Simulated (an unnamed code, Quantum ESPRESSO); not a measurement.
## Ta (001), A15: a film clamped to its substrate

A thin film takes the in-plane lattice of its substrate and is free along the normal. How do the free axis and the stress follow the misfit? The strained cell has c along the film normal; unstrained it is a = 5.2496 Å, b = 5.2496 Å, c = 5.2496 Å, α = 90.00°, β = 90.00°, γ = 90.00°, with 8 atoms. The symmetry of the cell is held, so distortions that would lower it, which this phase may prefer, aren't tested.

Calculated with Quantum ESPRESSO 7.5, PBEsol, GBRV 1.5 ultrasoft potentials, cutoff 680 eV, Fermi–Dirac smearing 0.05 eV, k-mesh 8×8×8, no spin polarisation, no spin-orbit coupling.

Relaxed positions at 0 %:

```
atom       x       y       z
  Ta  0.0000  0.0000  0.0000
  Ta  0.5000  0.5000  0.5000
  Ta  0.0000  0.5000  0.2500
  Ta  0.0000  0.5000  0.7500
  Ta  0.2500  0.0000  0.5000
  Ta  0.7500  0.0000  0.5000
  Ta  0.5000  0.7500  0.0000
  Ta  0.5000  0.2500  0.0000
```

| ε∥ (%) | a (Å) | c (Å) | ε⊥ (%) | σ (GPa, tension positive) |
| --- | --- | --- | --- | --- |
| −3 | 5.0921 | 5.4133 | 3.119 | −9.80 |
| −2 | 5.1446 | 5.3650 | 2.199 | −5.85 |
| −1 | 5.1971 | 5.3069 | 1.093 | −2.86 |
| 0 | 5.2496 | 5.2496 | 0.000 | −0.01 |
| 1 | 5.3021 | 5.1899 | −1.138 | 2.61 |
| 3 | 5.4071 | 5.0704 | −3.413 | 7.27 |

**Question.** A film of this kind shows the reflection with d = c/4 at 2θ = 73.917° (Cu Kα1, λ = 1.5406 Å). What are its in-plane strain and stress?

Least squares with y = y0 + y1 ε + y2 ε² (ε in %) gives ε⊥ = 0.008 + (−1.0974) ε + (−0.0159) ε² and σ = 0.06 + (2.807) ε + (−0.141) ε² GPa. The linear terms put the ratio of free to applied strain at −1.097 and the biaxial modulus at 281 GPa.

Bragg's law gives c = 4λ/(2 sin θ) = 5.1248 Å, so ε⊥ = −2.378 %. Solving the quadratic for the root near zero gives ε∥ = 2.11 % and σ = 5.35 GPa. The run was made at +2 % and its stress is 4.78 GPa.

For a cubic crystal strained in (001), ε⊥/ε∥ = −R with R = 2C12/C11, the modulus is C11 + C12 − 2C12²/C11 = C11(1 + R/2 − R²/2), so C11 = 297 GPa and C12 = 163 GPa.

The negative ε² term means that the crystal stiffens in compression and softens in tension.

The same fit over all rows at other levels or in other programs gives the strain ratio = −1.124 with PBEsol (unnamed code).

Measured cost of this study's runs, whether or not they are used above (cell relaxation, PBEsol, Ta, 8 atoms, k-mesh 8×8×8), on shared hosts:

| program | cutoff | hardware | runs | wall time |
| --- | --- | --- | --- | --- |
| unnamed code | 600 eV | 4 threads of Arm Neoverse V1 | 8 | 47 s to 1.8 min each |

[Logs are printed without paths, hosts, clocks, repeated set-up lines and the standing remarks that a program may print on its own settings, such as how far it seeks lower states.]
